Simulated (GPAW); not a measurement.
```json
{"subject": "Settings that the conductance of a Ti chain with one S atom in line needs", "lattice_ang": [[9.0, 0.0, 0.0], [0.0, 9.0, 0.0], [0.0, 0.0, 34.0128]], "atoms": [["Ti", 0.5, 0.5, 0.0338], ["Ti", 0.5, 0.5, 0.1014], ["Ti", 0.5, 0.5, 0.1691], ["Ti", 0.5, 0.5, 0.2367], ["Ti", 0.5, 0.5, 0.3043], ["Ti", 0.5, 0.5, 0.3719], ["Ti", 0.5, 0.5, 0.4395], ["S", 0.5, 0.5, 0.5], ["Ti", 0.5, 0.5, 0.5605], ["Ti", 0.5, 0.5, 0.6281], ["Ti", 0.5, 0.5, 0.6957], ["Ti", 0.5, 0.5, 0.7633], ["Ti", 0.5, 0.5, 0.8309], ["Ti", 0.5, 0.5, 0.8986], ["Ti", 0.5, 0.5, 0.9662]], "method": "GPAW LCAO, PAW setups; Landauer transmission from Green's functions with principal layers (ASE), zero bias (and 1 further level or step)", "program": "GPAW 26.7.0", "settings_of_one_run": "szp(dzp) basis, PBE, grid spacing 0.2 Å, smearing width 0.1 eV, energies (-2, 2, 0.05) eV, broadening 0.0001 eV, 1×1×3 SCF mesh, 10 k-points along the leads, period 11.5 Å, temperature 77 K, bias (0.1, 0.2, 0.5, 1, 1.5, 2) V", "cost": "17 runs, 31 min in all on 1 thread of Arm Neoverse V2, shared host (the runs of this entry)", "notes": "The geometry was built from estimated bond lengths and not relaxed, so the numbers describe this model structure. The run had no spin polarisation, so a magnetic state, which chains and small molecules with open shells often have, wasn’t tested. The currents use the zero-bias T(E) throughout, which holds only while the bias is small against the distance to the nearest feature.", "results": {"conductance_at_the_base_settings": "1.91 G₀", "range_over_the_grid_spacing_0p14_to_0p3_a": "1.90 to 1.91 G₀", "range_over_the_density_threshold_1p0e_6_to_0p1": "1.79 to 1.91 G₀", "range_over_the_energy_step_0p0125_to_0p2_ev": "1.91 to 1.91 G₀", "range_over_the_periods_in_a_principal_layer_3_to_6": "1.35 to 1.91 G₀"}}
```

[Logs are printed without paths, hosts, clocks, repeated set-up lines and the standing remarks that a program may print on its own settings, such as how far it seeks lower states.]

[Hosts, paths, dates, database ids (printed as entryN), source tags and the programs' standing remarks are cut or masked in the printed files.]
